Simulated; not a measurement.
**CdS (Greenockite, P6_3mc): modes against biaxial strain in the (0001) plane, that of a and b**

Wanted: the shifts of the zone-centre modes of CdS (Greenockite, P6_3mc) with strain.

Calculated with an electronic-structure code; DFT LDA, scalar-relativistic, plane waves, PAW; PAW set soft_1.

The database entry behind the starting cell differs from later determinations by our own check (about 0.35 % long), so it need not match the best structure at ambient conditions.

## 1. The starting structure

It takes space group P6_3mc (No. 186, hexagonal). Conventional cell: a = 4.150 Å, b = 4.150 Å, c = 6.737 Å, α = 90.00°, β = 90.00°, γ = 120.00°. Nearest to S lie 4 Cd at 2.53 to 2.54 Å. Nearest to Cd lie 4 S at 2.53 to 2.54 Å. Farther neighbours and most contacts between anions are not listed.

## 2. Bringing the structure to rest

The cell and atoms are relaxed, since residual forces and stress would shift the frequencies.

Input file input.yaml:

```yaml
crystal:
  lattice:
    - [4.15, 0.0, 0.0]
    - [-2.075, 3.5940054257, 0.0]
    - [0.0, 0.0, 6.737]
  atoms:
    - { symbol: S, position: [0.33333333, 0.66666667, 0.375] }
    - { symbol: S, position: [0.66666667, 0.33333333, 0.875] }
    - { symbol: Cd, position: [0.33333333, 0.66666667, 0.0] }
    - { symbol: Cd, position: [0.66666667, 0.33333333, 0.5] }
kpoints:
  mp_grid: { grid: [9, 9, 4] }
hamiltonian:
  xc: lda
  pseudopotentials: { kind: paw, paw: { folder: soft_1 }, xc_functional: pbe }
scf:
  occupations: { method: gaussian, width: 0.02 }
output:
  forces: true
  stress: true
  eigenvalues: true
relax:
  adjacent_minimum: "off"
  f_tol: 0.005
  max_steps: 80
  cell: { stress_tol: 0.05 }
```

The run is started by

```console
dft run input.yaml --threads 8 --pin off --max-ram 16384MiB --backend cpu --events-out ev --progress --plain --runs-dir out
```

Numbers of over 12 decimals in the logs are rounded to 6 here.

Output:

```text
Engine: dft, aarch64-unknown-linux-gnu
Pseudopotentials: kind: paw
Pseudopotential: S, paw, valence charge 6, recommended cutoff 420 eV (normal), soft_1/S.paw
Pseudopotential: Cd, paw, valence charge 20, recommended cutoff 420 eV (normal), soft_1/Cd.paw
Functional definition: SPW92
  exchange = slater_x
  correlation = pw_c
Crystal: 4 atoms, lattice volume = 100.483 Å³
Basis set: ecut = 420 eV, 1973 PW (Γ)
Bands: 32, of which v1, the nominal top of the filled ones, is band 26 counted from 1 (25 counted from 0)
Symmetry: 12 space group operations
Space group: P63mc (ITA 186), of the structure as read, at distance tolerance 4.6e-5 Å
k-points: 36 of 324 (time reversal used)
Non-local potential: S, projectors of the file, l = 0: 2, l = 1: 2, l = 2: 1
Non-local potential: Cd, projectors of the file, l = 0: 3, l = 1: 2, l = 2: 2, l = 3: 1
PAW form: soft (Blöchl's): semilocal exchange-correlation on the pseudo side does not see the compensation charge
PAW frozen core: S, regenerated for the run's functional, and the local potential with it (the file was generated under x = pbe(κ = 0.804, μ = 0.219515), c = pbe(β = 0.066725))
PAW frozen core: Cd, regenerated for the run's functional, and the local potential with it (the file was generated under x = pbe(κ = 0.804, μ = 0.219515), c = pbe(β = 0.066725))
PAW one-centre angular grid: S, 110 points (default); XC on 64 Gauss nodes
PAW one-centre angular grid: Cd, 590 points (default); XC on 64 Gauss nodes
Initial density: superposition of atomic densities (chi_scale 0.1, normalization cell, long waves kept (reshape's long-wave potential 0.00 eV rms))
Initial wavefunctions: pseudopotential atomic-orbital guess
Functional: x = slater, c = lda
SCF iter   1: F=—  HF=-17977.477796 eV  |F-HF|=—  |Δ(HF+E_count)|=         —  Δρ=2.30e-2  dr2=4.37e-1  ethr=3.10e-3  ⟨swp⟩=7.3  Hψ=5159  notcnv=0
preconditioner: auto → Resta (q_TF=auto, 2.445 Å⁻¹)  ε∞=4.6  [insulator: Δε(μ)=1.129 eV  Ē_g=11.655 eV  σ=0.020 eV  W_gap=1.00  n_scr=22 (ndim 8)  ℏωp=22.2 eV  f_vac=0.075  D(μ)=0.00/eV (n_scr^D=0)  ε∞_Penn≈4.6]
SCF iter   2: F=—  HF=-17977.377156 eV  |F-HF|=—  |Δ(HF+E_count)|=   1.01e-1  Δρ=1.17e-2  dr2=1.10e-1  ethr=8.40e-4  ⟨swp⟩=3.0  Hψ=2183  notcnv=0  defer=62
SCF iter   3: F=—  HF=-17977.357505 eV  |F-HF|=—  |Δ(HF+E_count)|=   1.97e-2  Δρ=3.59e-3  dr2=1.23e-2  ethr=2.12e-4  ⟨swp⟩=2.1  Hψ=1405  notcnv=0  defer=62
SCF iter   4: F=—  HF=-17977.355254 eV  |F-HF|=—  |Δ(HF+E_count)|=   2.25e-3  Δρ=7.60e-4  dr2=7.41e-4  ethr=2.36e-5  ⟨swp⟩=2.0  Hψ=1818  notcnv=0  defer=62
SCF iter   5: F=—  HF=-17977.355427 eV  |F-HF|=—  |Δ(HF+E_count)|=   1.73e-4  Δρ=3.20e-4  dr2=1.39e-4  ethr=1.43e-6  ⟨swp⟩=2.8  Hψ=1879  notcnv=0  defer=62
SCF iter   6: F=—  HF=-17977.355485 eV  |F-HF|=—  |Δ(HF+E_count)|=   5.82e-5  Δρ=6.32e-5  dr2=3.31e-6  ethr=2.67e-7  ⟨swp⟩=2.8  Hψ=1737  notcnv=0  defer=62
SCF iter   7: F=—  HF=-17977.355506 eV  |F-HF|=—  |Δ(HF+E_count)|=   2.06e-5  Δρ=9.62e-6  dr2=1.38e-7  ethr=6.37e-9  ⟨swp⟩=2.1  Hψ=1937  notcnv=0  defer=62
SCF iter   8: F=-17977.355506 eV  HF=-17977.355506 eV  |F-HF|=2.48e-9  |Δ(HF+E_count)|=   8.00e-8  Δρ=2.04e-6  dr2=6.12e-9  ethr=1.92e-10  ⟨swp⟩=10.7  Hψ=5072  notcnv=0
SCF 1 converged in 8 iterations: F = -17977.355506 eV  dr2 = 6.12e-9
  greatest PAW one-centre occupation: 1.001 electrons in one spin orbital (limit 2), on the Cd atom at site 3 (counted from 0), in its partial waves of l = 0
relax step   1: F+E_penalty+E_count = -17977.35550604 eV  Δ(F+E_penalty+E_count) = +0.000e0 eV  max|allowed force component| = 6.167e-2 eV/Å  Δτ_max = 0.0000 Å  P = -3.109 GPa  Ω = 100.483 Å³  (8 SCF iters, dr2 threshold 1.00e-7 eV, accepted)
Crystal: 4 atoms, lattice volume = 95.080 Å³
Basis set: ecut = 420 eV, 1811 PW (Γ)
Initial density: handed on by an earlier stage of this run
Initial wavefunctions: those handed on with the density
iter 1 solved again at ethr=8.50e-6 eV; its pass at ethr=3.10e-3 eV (dr2=4.42e-3 eV) is discarded
SCF iter   1: F=—  HF=-17977.410216 eV  |F-HF|=—  |Δ(HF+E_count)|=         —  Δρ=1.94e-3  dr2=4.89e-3  ethr=8.50e-6  ⟨swp⟩=2.4  Hψ=6715  notcnv=0
preconditioner: auto → Resta (q_TF=auto, 2.467 Å⁻¹)  ε∞=4.8  [insulator: Δε(μ)=1.055 eV  Ē_g=11.683 eV  σ=0.020 eV  W_gap=1.00  n_scr=22 (ndim 8)  ℏωp=22.8 eV  f_vac=0.093  D(μ)=0.00/eV (n_scr^D=0)  ε∞_Penn≈4.8]
SCF iter   2: F=—  HF=-17977.408851 eV  |F-HF|=—  |Δ(HF+E_count)|=   1.36e-3  Δρ=8.52e-4  dr2=1.02e-3  ethr=8.50e-6  ⟨swp⟩=2.0  Hψ=1345  notcnv=0
SCF iter   3: F=—  HF=-17977.408610 eV  |F-HF|=—  |Δ(HF+E_count)|=   2.41e-4  Δρ=2.33e-4  dr2=9.11e-5  ethr=1.95e-6  ⟨swp⟩=2.0  Hψ=1626  notcnv=0
SCF iter   4: F=—  HF=-17977.408609 eV  |F-HF|=—  |Δ(HF+E_count)|=   9.32e-7  Δρ=7.29e-5  dr2=7.56e-6  ethr=1.75e-7  ⟨swp⟩=2.7  Hψ=1781  notcnv=0
SCF iter   5: F=—  HF=-17977.408610 eV  |F-HF|=—  |Δ(HF+E_count)|=   1.22e-6  Δρ=3.63e-5  dr2=1.03e-6  ethr=1.45e-8  ⟨swp⟩=2.0  Hψ=2015  notcnv=0
SCF iter   6: F=-17977.408610 eV  HF=-17977.408610 eV  |F-HF|=5.78e-8  |Δ(HF+E_count)|=   1.65e-7  Δρ=1.20e-5  dr2=1.08e-7  ethr=7.69e-10  ⟨swp⟩=6.6  Hψ=5328  notcnv=0
SCF 2 converged in 6 iterations: F = -17977.408610 eV  dr2 = 1.08e-7
relax step   2: F+E_penalty+E_count = -17977.40861008 eV  Δ(F+E_penalty+E_count) = -5.310e-2 eV  max|allowed force component| = 1.556e-2 eV/Å  Δτ_max = 0.0027 Å  P = +0.241 GPa  Ω = 95.080 Å³  energy of the carried Pulay correction = +8.186e-4 eV  (6 SCF iters, dr2 threshold 4.00e-7 eV, accepted)
Crystal: 4 atoms, lattice volume = 95.442 Å³
iter 1 solved again at ethr=8.50e-8 eV; its pass at ethr=3.10e-3 eV (dr2=4.42e-5 eV) is discarded
SCF iter   1: F=—  HF=-17977.408860 eV  |F-HF|=—  |Δ(HF+E_count)|=         —  Δρ=1.46e-4  dr2=2.90e-5  ethr=8.50e-8  ⟨swp⟩=3.0  Hψ=6138  notcnv=0
preconditioner: auto → Resta (q_TF=auto, 2.466 Å⁻¹)  ε∞=4.8  [insulator: Δε(μ)=1.024 eV  Ē_g=11.671 eV  σ=0.020 eV  W_gap=1.00  n_scr=22 (ndim 8)  ℏωp=22.8 eV  f_vac=0.101  D(μ)=0.00/eV (n_scr^D=0)  ε∞_Penn≈4.8]
SCF iter   2: F=—  HF=-17977.408852 eV  |F-HF|=—  |Δ(HF+E_count)|=   8.30e-6  Δρ=5.91e-5  dr2=5.19e-6  ethr=5.58e-8  ⟨swp⟩=2.0  Hψ=1362  notcnv=0
SCF iter   3: F=—  HF=-17977.408850 eV  |F-HF|=—  |Δ(HF+E_count)|=   1.54e-6  Δρ=2.16e-5  dr2=5.44e-7  ethr=9.98e-9  ⟨swp⟩=2.0  Hψ=1458  notcnv=0
SCF iter   4: F=-17977.408850 eV  HF=-17977.408850 eV  |F-HF|=3.19e-8  |Δ(HF+E_count)|=   3.95e-8  Δρ=7.89e-6  dr2=9.39e-8  ethr=5.95e-10  ⟨swp⟩=5.9  Hψ=4617  notcnv=0
SCF 3 converged in 4 iterations: F = -17977.408850 eV  dr2 = 9.39e-8
relax step   3: F+E_penalty+E_count = -17977.40885035 eV  Δ(F+E_penalty+E_count) = -2.403e-4 eV  max|allowed force component| = 5.857e-3 eV/Å  Δτ_max = 0.0003 Å  P = -0.018 GPa  Ω = 95.442 Å³  energy of the carried Pulay correction = +7.624e-4 eV  (4 SCF iters, dr2 threshold 3.09e-7 eV, accepted)
[...]
relax step   4: F+E_penalty+E_count = -17977.40886219 eV  Δ(F+E_penalty+E_count) = -1.184e-5 eV  max|allowed force component| = 1.379e-4 eV/Å  Δτ_max = 0.0006 Å  P = +0.000 GPa  Ω = 95.417 Å³  energy of the carried Pulay correction = +7.662e-4 eV  (5 SCF iters, dr2 threshold 2.14e-9 eV, accepted)
Initial wavefunctions: pseudopotential atomic-orbital guess (no wavefunctions were taken with the density)
iter 1 solved again at ethr=6.14e-7 eV; its pass at ethr=3.10e-3 eV (dr2=3.19e-4 eV) is discarded
SCF iter   1: F=—  HF=-17977.408135 eV  |F-HF|=—  |Δ(HF+E_count)|=         —  Δρ=6.41e-5  dr2=6.34e-7  ethr=6.14e-7  ⟨swp⟩=3.9  Hψ=8561  notcnv=0
eigensolver tolerance schedule: the retry pair's looser diagonalisation over-reported the residual by 502.57 of it (diagonalisation noise at 0.11 of the residual, at the tolerance the schedule requests for it); recorded, not acted on — ethr = c·dr2/N_el stays at c = 1.0e-1
preconditioner: auto → Resta (q_TF=auto, 2.466 Å⁻¹)  ε∞=4.8  [insulator: Δε(μ)=1.026 eV  Ē_g=11.671 eV  σ=0.020 eV  W_gap=1.00  n_scr=22 (ndim 8)  ℏωp=22.8 eV  f_vac=0.100  D(μ)=0.00/eV (n_scr^D=0)  ε∞_Penn≈4.8]
SCF iter   2: F=—  HF=-17977.408124 eV  |F-HF|=—  |Δ(HF+E_count)|=   1.04e-5  Δρ=3.06e-5  dr2=1.94e-7  ethr=1.22e-9  ⟨swp⟩=2.6  Hψ=2173  notcnv=0
SCF iter   3: F=—  HF=-17977.408124 eV  |F-HF|=—  |Δ(HF+E_count)|=   4.82e-8  Δρ=1.22e-5  dr2=2.59e-8  ethr=3.73e-10  ⟨swp⟩=1.6  Hψ=1292  notcnv=0
SCF iter   4: F=—  HF=-17977.408124 eV  |F-HF|=—  |Δ(HF+E_count)|=   6.13e-9  Δρ=5.63e-7  dr2=1.94e-10  ethr=4.98e-11  ⟨swp⟩=2.6  Hψ=2095  notcnv=0
SCF iter   5: F=-17977.408124 eV  HF=-17977.408124 eV  |F-HF|=3.64e-12  |Δ(HF+E_count)|=  1.27e-10  Δρ=1.07e-7  dr2=9.20e-12  ethr=1.00e-12  ⟨swp⟩=5.2  Hψ=4268  notcnv=0
SCF 5 converged in 5 iterations: F = -17977.408124 eV  dr2 = 9.20e-12
  greatest PAW one-centre occupation: 1.001 electrons in one spin orbital (limit 2), on the Cd atom at site 2 (counted from 0), in its partial waves of l = 0
relax step   5: F+E_penalty+E_count = -17977.40812436 eV  Δ(F+E_penalty+E_count) = +7.378e-4 eV  max|allowed force component| = 1.388e-4 eV/Å  Δτ_max = 0.0000 Å  P = -0.002 GPa  Ω = 95.417 Å³  stress off target by 2.26e-3 GPa  SCF on the basis re-selected at this cell (its energy is not comparable with the rows above)  (5 SCF iters)
basis re-selected at this cell: Δ(F+E_penalty+E_count) = +7.378e-4 eV, ΔP = -0.002 GPa vs the last step (what re-selecting the basis moved, of the pressure what is left beyond the Pulay correction that the steps carried, after the strain that the cell walked since its last selection, with what the two solves' SCF thresholds leave and, on support functions, any second-order correction that the steps lacked; it is no measure of the basis error at this ecutwfc). The dense FFT grid was sized anew with the basis: this SCF ran on 30×30×45 points, the steps before it on 30×30×48, so part of this shift can come from that change (see relax.cell in the input reference). [rest of the remark cut]
SCF converged after 5 iterations
Free energy (F): -17977.408124 eV
Harris-Foulkes:  -17977.408124 eV  (|F-HF|=3.64e-12)
Internal energy: -17977.408124 eV  (E = F + TS)
E sigma→0 (E₀):  -17977.408124 eV
Fermi energy:    7.709198 eV
--- Per-component energies (eV) ---
  E_band       = -1003.801385
  E_kinetic    = 1095.128003
  E_local      = -7982.303094  (includes V_loc(G=0)·N_el)
  E_nonlocal   = 325.326414
  E_hartree    = 3626.377597
  E_xc         = -488.490986
  E_vxc        = -559.109740  (∫ρ·V_xc dr)
  E_paw        = -9079.153494  (= ΣΔE_a)
  E_vpaw       = -1135.598996  (= ΣTr[D̂ρ^β])
  E_aug_tail   = 0.000583  (compensation charges beyond the density's cutoff)
  E_ewald      = -5476.132682
  E_core_change = 1.839534  (= ΣΔE_core)
  E_smearing   = -0.000000  (= −TS)
  E_closure    = 0.000000  (closes the sum)
  Σ components = -17977.408124   (vs F -17977.408124, Δ=0.00e0)
--- Forces (eV/Å), atoms counted from 1 ---
  atom   1  S      0.00000000     0.00000000     0.00013888
  atom   2  S      0.00000000    -0.00000000     0.00013888
  atom   3  Cd    -0.00000000     0.00000000    -0.00013874
  atom   4  Cd    -0.00000000    -0.00000000    -0.00013874
  max |Σ_I F_I| component: 2.75e-7 eV/Å
--- Stress (GPa, compression-positive) ---
       -0.001535       0.000000      -0.000000
        0.000000      -0.001535      -0.000000
       -0.000000      -0.000000      -0.002259
  P = ⅓ Tr σ = -0.0018 GPa (-0.018 kbar)
--- Band table (eV; the first three rows and the last of 36) ---
  k-point 0: bands = [... 22 lower, 6.3625, 7.1344, 7.1960, 7.1960, 8.2222, 9.8052, 13.4642, 13.4642, ... 2 higher]
  k-point 1: bands = [... 22 lower, 6.4767, 6.4767, 7.0652, 7.0652, 9.1680, 9.8838, 13.2532, 13.5383, ... 2 higher]
  k-point 2: bands = [... 22 lower, 6.7627, 6.7627, 6.7627, 6.7627, 9.9010, 9.9010, 13.1790, 13.1790, ... 2 higher]
  k-point 35: bands = [... 22 lower, 4.5099, 4.5099, 5.9503, 5.9503, 11.4491, 11.4491, 13.0563, 13.0563, ... 2 higher]
--- Relaxed structure (4 steps of the walk, 4 accepted, 1 SCFs on fresh bases) ---
  F+E_penalty+E_count = -17977.40812436 eV   max|allowed force component| = 1.388e-4 eV/Å   (the final SCF, on the basis selected at the relaxed cell)
  cell:  # Å, volume = 95.4172 Å³
    - [4.073844, 0, -2.0130134641834118e-17]
    - [-2.036922, 3.528052, 1.0065067320917062e-17]
    - [-3.2678727007744265e-17, 0, 6.638762]
  atoms:
    - { symbol: S, position: [0.333333, 0.666667, 0.375536] }
    - { symbol: S, position: [0.666667, 0.333333, 0.875536] }
    - { symbol: Cd, position: [0.333333, 0.666667, -0.000535814] }
    - { symbol: Cd, position: [0.666667, 0.333333, 0.499464] }
```

Elapsed: 13 s, on 8 threads of Arm Neoverse N1, shared host; peak memory 0.49 GiB.

Relaxation path:

| step | energy less that of the first step (eV) | largest force component (eV/Å) | pressure (GPa) | volume (Å³) |
| --- | --- | --- | --- | --- |
| 1 | 0.0000 | 0.0617 | -3.11 | 100.48 |
| 2 | -0.0531 | 0.0156 | 0.24 | 95.08 |
| 3 | -0.0533 | 0.0059 | -0.02 | 95.44 |
| 4 | -0.0534 | 0.0001 | 0.00 | 95.42 |
| 5* | -0.0526 | 0.0001 | 0.00 | 95.42 |

Relaxation steps marked * repeat the geometry before them on a plane-wave basis chosen anew for their cell, so energy and pressure can jump there.

Forces are held to the 12 operations that the run works with; a distortion that breaks them can't arise in this run.

| conventional cell, symmetrised | before | after | change |
| --- | --- | --- | --- |
| a (Å) | 4.150 | 4.074 | -1.8 % |
| b (Å) | 4.150 | 4.074 | -1.8 % |
| c (Å) | 6.737 | 6.639 | -1.5 % |
| volume (Å³/atom) | 25.12 | 23.85 | -5.0 % |

Numbers from this step:

| Property | Result |
| --- | --- |
| pressure | -0.001776 GPa |
| gap on the k-mesh | 1.026 eV |
| volume per atom | 23.85 Å³ |

In this step the volume went from 25.12 to 23.85 Å³/atom.

## 3. Tight relaxation

A first tight relaxation and response on 9×9×4 k points, not shown, drew a warning on the mesh, so the tight relaxation is repeated on 15×15×8 points.

input.yaml, the sections that differ from step 2:

```yaml
crystal:
  lattice:
    - [4.0738438776, 0.0, 0.0]
    - [-2.0369219388, 3.5280522891, 0.0]
    - [0.0, 0.0, 6.6387624485]
  atoms:
    - { symbol: S, position: [0.3333333333, 0.6666666667, 0.3755358143] }
    - { symbol: S, position: [0.6666666667, 0.3333333333, 0.8755358143] }
    - { symbol: Cd, position: [0.3333333333, 0.6666666667, -0.0005358143] }
    - { symbol: Cd, position: [0.6666666667, 0.3333333333, 0.4994641857] }
kpoints:
  mp_grid: { grid: [15, 15, 8] }
scf:
  occupations: { method: fixed }
relax:
  adjacent_minimum: "off"
  f_tol: 0.001
  max_steps: 60
  cell: { stress_tol: 0.01 }
# hamiltonian, output: as in step 2
```

Output:

```text
[...]
Crystal: 4 atoms, lattice volume = 95.417 Å³
Basis set: ecut = 420 eV, 1811 PW (Γ)
Bands: 32, of which v1, the nominal top of the filled ones, is band 26 counted from 1 (25 counted from 0)
Symmetry: 12 space group operations
[...]
k-points: 135 of 1800 (time reversal used)
[...]
--- Relaxed structure (1 steps of the walk, 1 accepted, 1 SCFs on fresh bases) ---
[...]
cell:  # Å, volume = 95.4172 Å³
    - [4.073844, 0.0, 0.0]
    - [-2.036922, 3.528052, 0.0]
    - [0.0, 0.0, 6.6387624485]
  atoms:
    - { symbol: S, position: [0.333333, 0.666667, 0.375536] }
    - { symbol: S, position: [0.666667, 0.333333, 0.875536] }
    - { symbol: Cd, position: [0.333333, 0.666667, -0.0005358143] }
    - { symbol: Cd, position: [0.666667, 0.333333, 0.499464] }
[key lines of the parts left out:]
SCF converged after 7 iterations
Free energy (F): -17977.408543 eV
Fermi energy:    7.195755 eV
P = ⅓ Tr σ = -0.0005 GPa (-0.005 kbar)
```

Wall time 19 s (8 threads); peak memory 0.65 GiB; 2.5 min of CPU time.

Little changed from the start: no atom moved by 0.005 Å and no cell edge by 0.1 %.

Numbers from this step:

* pressure: -5.18e-4 GPa

The largest force component left is 0.11 meV/Å and the pressure is -0.001 GPa, within the tolerances set. The cell now holds 23.85 Å³/atom.

(Part 1 of 3 ends here.)

[Logs are printed without paths, hosts, clocks, repeated set-up lines and the standing remarks that a program may print on its own settings, such as how far it seeks lower states.]

[Hosts, paths, dates, database ids (printed as entryN), source tags and the programs' standing remarks are cut or masked in the printed files.]
